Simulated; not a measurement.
# Se on W(110): change of the work function

Wanted: Δφ(θ) for Se/W(110), starting from the hollow site.

Calculated with an electronic-structure code; plane-wave DFT, PBE, built-in PAW.

### Step 1. Set-up

The cell holds 4 atoms: 4 W. Cell: a = 2.737 Å, b = 2.737 Å, c = 24.703 Å, α = 90.0°, β = 90.0°, γ = 70.5°. Vacuum lies along c.

### Step 2. The clean slab

The bare slab comes first, as the zero from which every change is counted. The two lowest layers are held at bulk places and the upper ones relax. The dipole correction removes the false field that a one-sided slab makes across the periodic vacuum, so each face gets a flat vacuum level of its own.

The input, input.yaml:

```yaml
crystal:
  lattice:
    - [2.2344574285, -1.58, 0.0]
    - [2.2344574285, 1.58, 0.0]
    - [0.0, 0.0, 24.7033722856]
  atoms:
    - { symbol: W, position: [0.0, 0.0, 0.3643227287] }
    - { symbol: W, position: [0.5, 0.5, 0.4547742429] }
    - { symbol: W, position: [0.0, 0.0, 0.5452257571] }
    - { symbol: W, position: [0.5, 0.5, 0.6356772713] }
kpoints:
  mp_grid: { grid: [12, 12, 1] }
hamiltonian:
  xc: pbe
scf:
  occupations: { method: fermi_dirac, width: 0.1 }
  convergence: { dr2_threshold: 1.0e-08 }
efield:
  axis: 3
  dipole_correction: true
  ramp_position: 0.97
  ramp_width: 0.06
relax:
  f_tol: 0.02
  max_steps: 60
  constraints: [{ sites: [0, 1] }]
output:
  write_potential: true
  write_density: true
  volumetric_format: npy
```

Launch:

```sh
dft run input.yaml --threads 4 --pin off --max-ram 16384MiB --backend cpu --events-out ev --progress --plain --runs-dir out
```

Numbers of over 12 decimals in the logs are rounded to 6 here.

Output:

```text
Engine: dft, aarch64-unknown-linux-gnu
Pseudopotentials: kind: paw
Pseudopotential: W, paw, valence charge 14, recommended cutoff 420 eV (normal), W.paw
Functional definition: PBE
  parameter kappa = 0.804
  parameter beta = 0.066725
  exchange = pbe_x(kappa = kappa, mu = beta*pi^2/3)
  correlation = pbe_c(beta = beta)
Crystal: 4 atoms, lattice volume = 174.428 Å³
Basis set: ecut = 420 eV, 3461 PW (Γ), exchange–correlation on 40×40×360 points (8 copies of the dense FFT grid, shifted against one another)
Bands: 34, of which v1, the nominal top of the filled ones, is band 28 counted from 1 (27 counted from 0)
Symmetry: 4 space group operations
k-points: 43 of 144
Non-local potential: W, projectors of the file, l = 0: 3, l = 1: 2, l = 2: 2, l = 3: 1
PAW form: soft (Blöchl's): semilocal exchange-correlation on the pseudo side does not see the compensation charge
PAW one-centre angular grid: W, 590 points (default); XC on 64 Gauss nodes
Initial density: superposition of atomic densities (neutral atoms: chi_scale 0, normalization atom), corrected by the library's trained network
Initial wavefunctions: pseudopotential atomic-orbital guess
Functional: x = pbe(κ = 0.804, μ = 0.219515), c = pbe(β = 0.066725)
SCF iter   1: F=—  HF=-41536.547941 eV  |F-HF|=—  |Δ(HF+E_count)|=         —  Δρ=9.69e-3  dr2=1.99e0  ethr=1.77e-3  p=0.000 e·Å  D=4.83e-14 V/Å  ΔV_dip=-0.00 eV  dr2_dipole=2.75e-7  V_vac-E_F(+/−)=5.06/5.06 eV  ⟨swp⟩=7.9  Hψ=15776  notcnv=0  defer=16
efield: sawtooth ramp at fractional position 0.9700 (set: `efield.ramp_position`, or a place that a band, a saddle search or an elastic batch's reference lends), width 0.0600; the density the first Hamiltonian is built on has a dipole p = 0.000 e·Å; the dipole correction subtracts the counter field D = 4.83e-14 V/Å, which shifts the + side's vacuum level by -0.00 eV against the − side's; the planar-averaged density in the ramp window peaks in size at 1.1e-5 e/Å³
automatic band count: the SCF goes on with 40 bands, as 34 were too few: the levels above may hold too much charge
preconditioner: auto → LDOS  [metal: Δε(μ)=0.044 eV  Ē_g=6.098 eV  σ=0.100 eV  W_gap=0.11  n_scr=16 (ndim 8)  ℏωp=13.8 eV  f_vac=0.562  D(μ)=3.18/eV (n_scr^D=14)  β→1.0]
SCF iter   2: F=—  HF=-41536.463453 eV  |F-HF|=—  |Δ(HF+E_count)|=   8.45e-2  Δρ=3.80e-3  dr2=1.53e-1  ethr=1.77e-3  p=-0.000 e·Å  D=-1.41e-5 V/Å  ΔV_dip=0.00 eV  dr2_dipole=9.41e-8  V_vac-E_F(+/−)=4.91/4.91 eV  ⟨swp⟩=2.0  Hψ=2409  notcnv=0  defer=46
SCF iter   3: F=—  HF=-41536.454051 eV  |F-HF|=—  |Δ(HF+E_count)|=   9.40e-3  Δρ=7.33e-4  dr2=4.77e-3  ethr=2.73e-4  p=-0.000 e·Å  D=-5.84e-6 V/Å  ΔV_dip=0.00 eV  dr2_dipole=2.39e-8  V_vac-E_F(+/−)=4.90/4.90 eV  ⟨swp⟩=1.9  Hψ=2195  notcnv=0  defer=48
SCF iter   4: F=—  HF=-41536.453642 eV  |F-HF|=—  |Δ(HF+E_count)|=   4.09e-4  Δρ=2.26e-4  dr2=2.83e-4  ethr=8.51e-6  p=-0.000 e·Å  D=-2.80e-6 V/Å  ΔV_dip=0.00 eV  dr2_dipole=3.72e-9  V_vac-E_F(+/−)=4.90/4.90 eV  ⟨swp⟩=2.2  Hψ=2210  notcnv=0  defer=48
SCF iter   5: F=—  HF=-41536.453616 eV  |F-HF|=—  |Δ(HF+E_count)|=   2.57e-5  Δρ=8.21e-5  dr2=9.88e-6  ethr=5.05e-7  p=-0.000 e·Å  D=-1.58e-6 V/Å  ΔV_dip=0.00 eV  dr2_dipole=4.44e-10  V_vac-E_F(+/−)=4.90/4.90 eV  ⟨swp⟩=2.8  Hψ=2489  notcnv=0  defer=48
SCF iter   6: F=—  HF=-41536.453677 eV  |F-HF|=—  |Δ(HF+E_count)|=   6.09e-5  Δρ=1.85e-5  dr2=1.78e-6  ethr=1.76e-8  p=-0.000 e·Å  D=-3.96e-7 V/Å  ΔV_dip=0.00 eV  dr2_dipole=1.10e-14  V_vac-E_F(+/−)=4.90/4.90 eV  ⟨swp⟩=3.0  Hψ=2816  notcnv=0  defer=46
SCF iter   7: F=—  HF=-41536.453677 eV  |F-HF|=—  |Δ(HF+E_count)|=   1.78e-7  Δρ=5.89e-6  dr2=9.96e-8  ethr=3.18e-9  p=-0.000 e·Å  D=-1.01e-7 V/Å  ΔV_dip=0.00 eV  dr2_dipole=1.15e-12  V_vac-E_F(+/−)=4.90/4.90 eV  ⟨swp⟩=2.1  Hψ=2209  notcnv=0  defer=46
SCF iter   8: F=—  HF=-41536.453677 eV  |F-HF|=—  |Δ(HF+E_count)|=   1.72e-7  Δρ=2.09e-6  dr2=1.13e-8  ethr=1.79e-11  p=-0.000 e·Å  D=-5.65e-8 V/Å  ΔV_dip=0.00 eV  dr2_dipole=6.97e-14  V_vac-E_F(+/−)=4.90/4.90 eV  ⟨swp⟩=12.3  Hψ=12536  notcnv=0
SCF iter   9: F=-41536.453677 eV  HF=-41536.453677 eV  |F-HF|=2.90e-9  |Δ(HF+E_count)|=   2.45e-9  Δρ=6.34e-7  dr2=1.02e-9  ethr=1.79e-11  p=-0.000 e·Å  D=-1.55e-8 V/Å  ΔV_dip=0.00 eV  dr2_dipole=4.30e-15  V_vac-E_F(+/−)=4.90/4.90 eV  ⟨swp⟩=10.8  Hψ=10717  notcnv=0
SCF 1 converged in 9 iterations: F = -41536.453677 eV  dr2 = 1.02e-9
  greatest PAW one-centre occupation: 1.000 electrons in one spin orbital (limit 2), on the W atom at site 0 (counted from 0), in its partial waves of l = 0
relax step   1: F+E_penalty+E_count = -41536.45367728 eV  Δ(F+E_penalty+E_count) = +0.000e0 eV  max|allowed force component| = 6.535e-1 eV/Å  Δτ_max = 0.0000 Å  (9 SCF iters, accepted)
Bands: 40, of which v1, the nominal top of the filled ones, is band 28 counted from 1 (27 counted from 0)
Initial density: handed on by an earlier stage of this run
Initial wavefunctions: those handed on with the density
iter 1 solved again at ethr=9.58e-4 eV; its pass at ethr=3.10e-3 eV (dr2=5.36e-1 eV) is discarded
SCF iter   1: F=—  HF=-41536.451060 eV  |F-HF|=—  |Δ(HF+E_count)|=         —  Δρ=7.55e-3  dr2=5.51e-1  ethr=9.58e-4  p=-0.000 e·Å  D=-4.98e-7 V/Å  ΔV_dip=0.00 eV  dr2_dipole=8.25e-2  V_vac-E_F(+/−)=4.92/4.92 eV  ⟨swp⟩=1.6  Hψ=6453  notcnv=0  defer=49
efield: sawtooth ramp at fractional position 0.9700 (set: `efield.ramp_position`, or a place that a band, a saddle search or an elastic batch's reference lends), width 0.0600; the density the first Hamiltonian is built on has a dipole p = -0.000 e·Å; the dipole correction subtracts the counter field D = -4.98e-7 V/Å, which shifts the + side's vacuum level by +0.00 eV against the − side's; the planar-averaged density in the ramp window peaks in size at 4.2e-6 e/Å³
preconditioner: auto → LDOS  [metal: Δε(μ)=0.008 eV  Ē_g=6.108 eV  σ=0.100 eV  W_gap=0.02  n_scr=16 (ndim 8)  ℏωp=13.8 eV  f_vac=0.561  D(μ)=3.03/eV (n_scr^D=12)  β→1.0]
SCF iter   2: F=—  HF=-41536.439067 eV  |F-HF|=—  |Δ(HF+E_count)|=   1.20e-2  Δρ=5.12e-3  dr2=1.98e-1  ethr=9.58e-4  p=0.007 e·Å  D=7.37e-3 V/Å  ΔV_dip=-0.18 eV  dr2_dipole=2.51e-3  V_vac-E_F(+/−)=4.72/4.90 eV  ⟨swp⟩=2.7  Hψ=2768  notcnv=0  defer=49
SCF iter   3: F=—  HF=-41536.411540 eV  |F-HF|=—  |Δ(HF+E_count)|=   2.75e-2  Δρ=1.14e-3  dr2=8.39e-3  ethr=3.53e-4  p=0.005 e·Å  D=5.11e-3 V/Å  ΔV_dip=-0.13 eV  dr2_dipole=6.86e-5  V_vac-E_F(+/−)=4.79/4.91 eV  ⟨swp⟩=2.4  Hψ=2949  notcnv=0  defer=49
[...]
SCF iter   4: F=—  HF=-41536.466247 eV  |F-HF|=—  |Δ(HF+E_count)|=   1.02e-3  Δρ=1.79e-4  dr2=1.18e-4  ethr=9.14e-6  p=0.004 e·Å  D=3.68e-3 V/Å  ΔV_dip=-0.09 eV  dr2_dipole=5.74e-7  V_vac-E_F(+/−)=4.81/4.90 eV  ⟨swp⟩=2.5  Hψ=2483  notcnv=0  defer=49
SCF iter   5: F=—  HF=-41536.466260 eV  |F-HF|=—  |Δ(HF+E_count)|=   1.35e-5  Δρ=5.43e-5  dr2=8.97e-6  ethr=2.11e-7  p=0.003 e·Å  D=3.19e-3 V/Å  ΔV_dip=-0.08 eV  dr2_dipole=8.65e-7  V_vac-E_F(+/−)=4.82/4.90 eV  ⟨swp⟩=2.2  Hψ=2723  notcnv=0  defer=49
SCF iter   6: F=—  HF=-41536.466316 eV  |F-HF|=—  |Δ(HF+E_count)|=   5.58e-5  Δρ=1.68e-5  dr2=2.41e-6  ethr=1.60e-8  p=0.003 e·Å  D=2.93e-3 V/Å  ΔV_dip=-0.07 eV  dr2_dipole=2.53e-8  V_vac-E_F(+/−)=4.83/4.90 eV  ⟨swp⟩=2.8  Hψ=3011  notcnv=0  defer=49
SCF iter   7: F=—  HF=-41536.466316 eV  |F-HF|=—  |Δ(HF+E_count)|=   9.87e-8  Δρ=6.68e-6  dr2=1.22e-7  ethr=4.30e-9  p=0.003 e·Å  D=2.81e-3 V/Å  ΔV_dip=-0.07 eV  dr2_dipole=1.60e-9  V_vac-E_F(+/−)=4.83/4.90 eV  ⟨swp⟩=2.0  Hψ=2145  notcnv=0  defer=49
SCF iter   8: F=—  HF=-41536.466316 eV  |F-HF|=—  |Δ(HF+E_count)|=   1.35e-7  Δρ=2.67e-6  dr2=2.96e-8  ethr=2.18e-10  p=0.003 e·Å  D=2.77e-3 V/Å  ΔV_dip=-0.07 eV  dr2_dipole=8.00e-10  V_vac-E_F(+/−)=4.83/4.90 eV  ⟨swp⟩=3.0  Hψ=3071  notcnv=0  defer=49
SCF iter   9: F=-41536.466316 eV  HF=-41536.466316 eV  |F-HF|=3.74e-9  |Δ(HF+E_count)|=   1.98e-8  Δρ=7.34e-7  dr2=1.32e-9  ethr=1.79e-11  p=0.003 e·Å  D=2.76e-3 V/Å  ΔV_dip=-0.07 eV  dr2_dipole=5.96e-13  V_vac-E_F(+/−)=4.83/4.90 eV  ⟨swp⟩=11.1  Hψ=11214  notcnv=0
SCF 3 converged in 9 iterations: F = -41536.466316 eV  dr2 = 1.32e-9
relax step   3: F+E_penalty+E_count = -41536.46631625 eV  Δ(F+E_penalty+E_count) = -1.264e-2 eV  max|allowed force component| = 9.000e-2 eV/Å  Δτ_max = 0.0345 Å  (9 SCF iters, accepted)
SCF iter   1: F=—  HF=-41536.467006 eV  |F-HF|=—  |Δ(HF+E_count)|=         —  Δρ=7.95e-4  dr2=4.51e-3  ethr=1.73e-4  p=0.003 e·Å  D=2.76e-3 V/Å  ΔV_dip=-0.07 eV  dr2_dipole=5.29e-4  V_vac-E_F(+/−)=4.83/4.90 eV  ⟨swp⟩=2.1  Hψ=2956  notcnv=0  defer=49
efield: sawtooth ramp at fractional position 0.9700 (set: `efield.ramp_position`, or a place that a band, a saddle search or an elastic batch's reference lends), width 0.0600; the density the first Hamiltonian is built on has a dipole p = 0.003 e·Å; the dipole correction subtracts the counter field D = 2.76e-3 V/Å, which shifts the + side's vacuum level by -0.07 eV against the − side's; the planar-averaged density in the ramp window peaks in size at 2.5e-6 e/Å³
preconditioner: auto → LDOS  [metal: Δε(μ)=0.042 eV  Ē_g=6.069 eV  σ=0.100 eV  W_gap=0.10  n_scr=16 (ndim 8)  ℏωp=13.8 eV  f_vac=0.561  D(μ)=3.08/eV (n_scr^D=14)  β→1.0]
SCF iter   2: F=—  HF=-41536.466782 eV  |F-HF|=—  |Δ(HF+E_count)|=   2.25e-4  Δρ=3.58e-4  dr2=1.22e-3  ethr=8.05e-6  p=0.002 e·Å  D=2.05e-3 V/Å  ΔV_dip=-0.05 eV  dr2_dipole=4.65e-5  V_vac-E_F(+/−)=4.85/4.90 eV  ⟨swp⟩=2.0  Hψ=2582  notcnv=0  defer=49
SCF iter   3: F=—  HF=-41536.466693 eV  |F-HF|=—  |Δ(HF+E_count)|=   8.84e-5  Δρ=1.37e-4  dr2=1.44e-4  ethr=2.17e-6  p=0.002 e·Å  D=2.31e-3 V/Å  ΔV_dip=-0.06 eV  dr2_dipole=1.26e-5  V_vac-E_F(+/−)=4.84/4.90 eV  ⟨swp⟩=2.0  Hψ=2277  notcnv=0  defer=49
SCF iter   4: F=—  HF=-41536.466668 eV  |F-HF|=—  |Δ(HF+E_count)|=   2.55e-5  Δρ=3.26e-5  dr2=6.82e-6  ethr=2.57e-7  p=0.002 e·Å  D=2.20e-3 V/Å  ΔV_dip=-0.05 eV  dr2_dipole=8.20e-7  V_vac-E_F(+/−)=4.84/4.90 eV  ⟨swp⟩=3.4  Hψ=3097  notcnv=0  defer=49
SCF iter   5: F=—  HF=-41536.466723 eV  |F-HF|=—  |Δ(HF+E_count)|=   5.51e-5  Δρ=1.10e-5  dr2=2.53e-7  ethr=1.22e-8  p=0.002 e·Å  D=2.19e-3 V/Å  ΔV_dip=-0.05 eV  dr2_dipole=5.43e-9  V_vac-E_F(+/−)=4.84/4.90 eV  ⟨swp⟩=2.5  Hψ=2375  notcnv=0  defer=49
SCF iter   6: F=—  HF=-41536.466723 eV  |F-HF|=—  |Δ(HF+E_count)|=   2.64e-7  Δρ=4.53e-6  dr2=3.51e-8  ethr=4.52e-10  p=0.002 e·Å  D=2.20e-3 V/Å  ΔV_dip=-0.05 eV  dr2_dipole=1.68e-10  V_vac-E_F(+/−)=4.84/4.90 eV  ⟨swp⟩=2.8  Hψ=3016  notcnv=0  defer=49
SCF iter   7: F=-41536.466723 eV  HF=-41536.466723 eV  |F-HF|=5.69e-9  |Δ(HF+E_count)|=   7.88e-8  Δρ=1.73e-6  dr2=9.35e-9  ethr=1.79e-11  p=0.002 e·Å  D=2.20e-3 V/Å  ΔV_dip=-0.05 eV  dr2_dipole=1.03e-12  V_vac-E_F(+/−)=4.84/4.90 eV  ⟨swp⟩=11.5  Hψ=11409  notcnv=0
SCF 4 converged in 7 iterations: F = -41536.466723 eV  dr2 = 9.35e-9
relax step   4: F+E_penalty+E_count = -41536.46672319 eV  Δ(F+E_penalty+E_count) = -4.069e-4 eV  max|allowed force component| = 1.129e-2 eV/Å  Δτ_max = 0.0139 Å  (7 SCF iters, accepted)
NSCF: frozen V_eff on 43 k-points
the band table was solved once a step of the walk had ended and its energy, with any forces and stress, was formed, with the checks that follow a solve (9071 applications of the Hamiltonian). They found nothing against the state; the energy, forces and stress were not computed again (output.eigenvalues in the input reference)
WARN: The output density's exchange-correlation potential varies sharply where the density is thin. Do not read a vacuum level from v_tot or v_xc, or from such a field of the output density. On a cell that repeats whose density bears no net charge and no dipole along the vacuum's axis use v_es (v_loc + v_h of the components); under efield.dipole_correction with no amplitude use v_es + v_field, which holds any externa [...]
SCF converged after 7 iterations
Free energy (F): -41536.466723 eV
Harris-Foulkes:  -41536.466723 eV  (|F-HF|=5.69e-9)
Internal energy: -41536.366955 eV  (E = F + TS)
E sigma→0 (E₀):  -41536.416839 eV
Entropy (-TS):   -0.099768 eV (-24.942 meV/atom)
Fermi energy:    5.203880 eV
Dipole field:    D = 0.002197 V/Å  (p = 0.002118 e·Å, saw-weighted, corrected)
Work function:   Φ+ = 4.8447 eV   Φ− = 4.8989 eV
Levels:          The Fermi level and band energies are counted from a zero that moves with the ramp; work functions are not
--- Per-component energies (eV) ---
  E_band       = -1291.057248
  E_kinetic    = 1792.505388
  E_local      = -71121.558076  (includes V_loc(G=0)·N_el)
  E_nonlocal   = 4.576205
  E_hartree    = 34741.224890
  E_xc         = -1063.352008
  E_vxc        = -949.335306  (∫ρ·V_xc dr)
  E_paw        = -34249.938995  (= ΣΔE_a)
  E_vpaw       = -499.704010  (= ΣTr[D̂ρ^β])
  E_aug_tail   = -0.000235  (compensation charges beyond the density's cutoff)
  E_efield     = 0.000002  (sawtooth field / dipole correction)
  E_vefield    = -0.001025  (∫n·V_field dr)
  E_ewald      = 28360.175874
  E_smearing   = -0.099768  (= −TS)
  E_closure    = -0.000000  (closes the sum)
  Σ components = -41536.466723   (vs F -41536.466723, Δ=0.00e0)
--- Forces (eV/Å), atoms counted from 1 ---
  atom   1  W      0.00000000     0.00000000     0.36117714
  atom   2  W      0.00000000    -0.00000000    -0.34159757
  atom   3  W      0.00000000    -0.00000000    -0.00830034
  atom   4  W      0.00000000    -0.00000000    -0.01129449
  max |Σ_I F_I| component: 1.53e-5 eV/Å
--- Band table (eV; the first three rows and the last of 43) ---
  k-point 0: bands = [... 24 lower, 3.7540, 3.7892, 3.9762, 4.5401, 4.8127, 5.7605, 6.0199, 6.9297, ... 8 higher]
  k-point 1: bands = [... 24 lower, 3.5720, 3.7614, 4.1231, 4.4811, 4.8136, 5.3411, 6.2452, 6.7515, ... 8 higher]
  k-point 2: bands = [... 24 lower, 3.3977, 3.5331, 3.9616, 4.3822, 4.9156, 5.2947, 6.6226, 6.6532, ... 8 higher]
  k-point 42: bands = [... 24 lower, 3.7933, 5.7375, 5.8442, 6.2645, 6.3571, 6.8712, 7.2505, 8.8378, ... 8 higher]
--- Relaxed structure (4 steps of the walk, 3 accepted, 0 SCFs on fresh bases) ---
  F+E_penalty+E_count = -41536.46672319 eV   max|allowed force component| = 1.129e-2 eV/Å
  atoms:
    - { symbol: W, position: [0.0, 0.0, 0.3643227287] }
    - { symbol: W, position: [0.5, 0.5, 0.4547742429] }
    - { symbol: W, position: [-6.653931166577865e-19, 6.653931166577865e-19, 0.546759] }
    - { symbol: W, position: [0.5, 0.5, 0.635499] }
```

It took 29 s on 4 threads of Arm Neoverse V1, shared host; peak memory 0.61 GiB; 1.8 min of CPU time.

The steps of the relaxation:

```tsv
step	energy less that of the first step (eV)	largest force component (eV/Å)
1	0.0000	0.6535
2	0.0440	1.3654
3	-0.0126	0.0900
4	-0.0130	0.0113
```

Relaxation step 2 was tried and not accepted.

The run keeps the 4 symmetry operations that it works with, so distortions that break them were not tested.

The atoms that moved most (Å):

```tsv
atom	dx	dy	dz	length
W3	0.000	0.000	0.038	0.038
```

The relaxed structure:

```cif
data_structure
_symmetry_space_group_name_H-M 'P 1'
_symmetry_Int_Tables_number 1
_cell_length_a 2.7366
_cell_length_b 2.7366
_cell_length_c 24.7034
_cell_angle_alpha 90.000
_cell_angle_beta 90.000
_cell_angle_gamma 70.529
_cell_volume 174.43
loop_
_atom_site_label
_atom_site_type_symbol
_atom_site_fract_x
_atom_site_fract_y
_atom_site_fract_z
_atom_site_occupancy
W1 W 0.00000 0.00000 0.36432 1
W2 W 0.50000 0.50000 0.45477 1
W3 W 0.00000 0.00000 0.54676 1
W4 W 0.50000 0.50000 0.63550 1
```

This step gave:

```yaml
energy_at_zero_smearing: -41536.4168 eV
work_function_upper_face: 4.845 eV
work_function_lower_face: 4.899 eV
dipole_along_the_normal: 0.002118 e·Å
step_between_the_vacuum_levels: -0.05428 eV
```

Running mean over 2.234 Å of the planar mean; the ramp of the sawtooth is left out. The electron's electrostatic potential energy less the Fermi level by z:

```tsv
z (Å)	electron's electrostatic potential energy less the Fermi level (eV)
3.5	4.90
4.0	4.90
4.5	4.90
5.0	4.89
5.5	4.86
6.0	4.75
6.5	4.41
7.0	3.30
7.5	-0.135
8.0	-5.75
8.5	-10.5
9.0	-12.2
9.5	-12.5
10.0	-12.6
10.5	-12.7
11.0	-12.7
11.5	-12.7
12.0	-12.5
12.5	-12.4
13.0	-12.6
13.5	-12.8
14.0	-13.0
14.5	-13.1
15.0	-12.9
15.5	-12.5
16.0	-11.5
16.5	-7.95
17.0	-2.27
17.5	2.24
18.0	4.06
18.5	4.61
19.0	4.78
19.5	4.82
20.0	4.84
20.5	4.84
21.0	4.84
21.5	4.84
```

The relaxation took 4 steps and lowered the energy by 0.013 eV; the largest force on the free atoms ends at 0.011 eV/Å.

The work function of the upper face is 4.84 eV.

(Continued in part 2 of 4.)

[Logs are printed without paths, hosts, clocks, repeated set-up lines and the standing remarks that a program may print on its own settings, such as how far it seeks lower states.]

[Hosts, paths, dates, database ids (printed as entryN), source tags and the programs' standing remarks are cut or masked in the printed files.]

[Maps of the electrostatic potential energy from the program leave out the sawtooth potential of an applied field or a dipole correction, so their vacuum need not be flat; planar profiles and work functions include it.]
